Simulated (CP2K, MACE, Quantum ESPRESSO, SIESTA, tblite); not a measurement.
# Counterpoise by hand: MoTe2 on Pt(111) (40 atoms), CP2K double zeta, PBE+D3(BJ)

The cell holds 40 atoms (28 Pt, 4 Mo and 8 Te). Recipe: 1 layer(s) of MoTe2 at its own lattice constant on a slab of Pt(111) strained in the plane by up to 4.4 % to a common cell of 44 Å^2; gaps of 2.95 Å as starting values, 15 Å of vacuum, lowest layers held; not relaxed, displaced by a Gaussian of 0.01 Å. Lattice constants are starting values near those of PBE.

Calculated with CP2K 2026.2: PBE+D3(BJ); DZVP-MOLOPT-SR, GTH-PBE potentials, 600 Ry; k-points Γ. All runs use one cell and frozen positions; the face is 43.66 Å².

```
                                              run  free energy (eV)
                                       whole cell       -100791.454
                                 lower part alone        -91579.389
                                 upper part alone         -9207.654
lower part, with the upper part's basis functions        -91579.546
upper part, with the lower part's basis functions         -9207.759
```

**Question.** Find the interaction energy per area with and without counterpoise, and the basis set superposition error of each part.

Worked:

Uncorrected: -100791.454 − (-91579.389) − (-9207.654) = -4.411 eV, or -101.0 meV/Å².

The added functions change the lower part by -91579.546 − (-91579.389) = -0.157 eV and the upper part by -9207.759 − (-9207.654) = -0.105 eV, both downwards, as a larger basis should.

Counterpoise: -100791.454 − (-91579.546) − (-9207.759) = -4.149 eV, or -95.0 meV/Å².

A plane-wave run of the same three cells (Quantum ESPRESSO, PBE+D3(BJ); plane waves, SSSP efficiency, 45/360 Ry; k-points Γ), whose basis doesn't follow the atoms, gives -4.247 eV, or -97.3 meV/Å². The uncorrected value lies 3.8 meV/Å² from it and the corrected one 2.2, on the other side. The dispersion terms, which don't depend on the basis, add -66.3 meV/Å² here and -66.9 in the plane-wave runs, so the programs' settings for them differ; with each taken off, the corrected value is -28.8 against -30.4 meV/Å².

Limits: the two programs also differ in potentials, and the geometry isn't a DFT minimum.

Measured cost of this study's runs, whether or not they are used above (PBE+D3(BJ), k-mesh 1×1×1), on shared hosts:

| program | run | formula | atoms | basis | hardware | runs | wall time |
| --- | --- | --- | --- | --- | --- | --- | --- |
| Quantum ESPRESSO's pw.x | SCF | Te2MoPt7 | 40 | – | 4 MPI ranks of Arm Neoverse V1 | 1 | 6.6 min |
| Quantum ESPRESSO's pw.x | SCF | Pt | 28 | – | 4 MPI ranks of Arm Neoverse V1 | 1 | 2.3 min |
| Quantum ESPRESSO's pw.x | SCF | Te2Mo | 12 | – | 4 MPI ranks of Arm Neoverse V1 | 1 | 50 s |

[Logs are printed without paths, hosts, clocks, repeated set-up lines and the standing remarks that a program may print on its own settings, such as how far it seeks lower states.]

[Hosts, paths, dates, database ids (printed as entryN), source tags and the programs' standing remarks are cut or masked in the printed files.]

[This study's Quantum ESPRESSO runs used version 7.5.]
